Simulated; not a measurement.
### CsPt (built on the sites of a database entry of LiPt): from the cell to its phonons

Symmetry: P-6m2, No. 187, hexagonal system. The conventional cell has a = 3.286 Å, b = 3.286 Å, c = 5.483 Å, α = 90.00°, β = 90.00°, γ = 120.00°. Nearest to Cs lie 6 Cs at 3.29 Å and 6 Pt at 3.33 Å. Nearest to Pt lie 6 Pt at 3.29 Å and 6 Cs at 3.33 Å. Farther neighbours are not listed.

```xyz
2
Lattice="3.2865 0.0000 0.0000 -1.6432 2.8462 0.0000 0.0000 0.0000 5.4826" Properties=species:S:1:pos:R:3 pbc="T T T"
Cs    0.0000    0.0000    2.7413
Pt    1.6432    0.9487    0.0000
```

* method: DFT PBEsol, scalar-relativistic, plane waves, norm-conserving pseudopotentials
* program: unnamed code
* settings of one run: cutoff 1142.88 eV, 15×15×8 k-mesh, 3×3×2 q-mesh, Methfessel-Paxton occupations, smearing width 0.2 eV
* cost: 5 runs, 7 min in all on 8 threads of AMD EPYC 7R43, shared host (the runs of this entry)
* notes: The structure was built from a prototype and need not be the compound’s stable phase. The program’s warnings: eigensolver not converged and vibrations at or below zero. With no gap, or one that is small against the smearing, the frequencies hang on the k mesh and the smearing, most of all near Kohn anomalies. The phonon runs are without spin polarisation, although the cell has an odd electron count. Spin-orbit coupling is left out, which can matter for the heavy elements here. A phonon run warned that its eigensolver left some bands unconverged in a pass. The starting cell was built on a prototype and not taken from a measurement, so the phase need not exist. These are harmonic frequencies at zero temperature: anharmonic shifts, linewidths and thermal expansion are left out.
* space group after relaxation (within 0.01 Å): P-6m2
* volume per atom: 25.6 Å³
* electronic character: no gap on this mesh
* highest optical mode at the zone centre (no LO-TO term): 103 cm⁻¹
* lowest optical zone-centre mode: 25.3 cm⁻¹
* lowest mode on the q mesh (acoustic modes at Γ apart): -81.3 cm⁻¹
* highest frequency on the path or at a solved wavevector: 180 cm⁻¹
* imaginary modes on the 3×3×2 q mesh: yes

Modes are clearly imaginary (beyond 10i cm⁻¹) at 4 of the 6 irreducible wavevectors, most at q = (0.333, 0.333, -0.5) (81.3i cm⁻¹), so this structure is not a minimum of the energy. The optical modes at Γ span 25 to 103 cm⁻¹.

[Logs are printed without paths, hosts, clocks, repeated set-up lines and the standing remarks that a program may print on its own settings, such as how far it seeks lower states.]

[Hosts, paths, dates, database ids (printed as entryN), source tags and the programs' standing remarks are cut or masked in the printed files.]
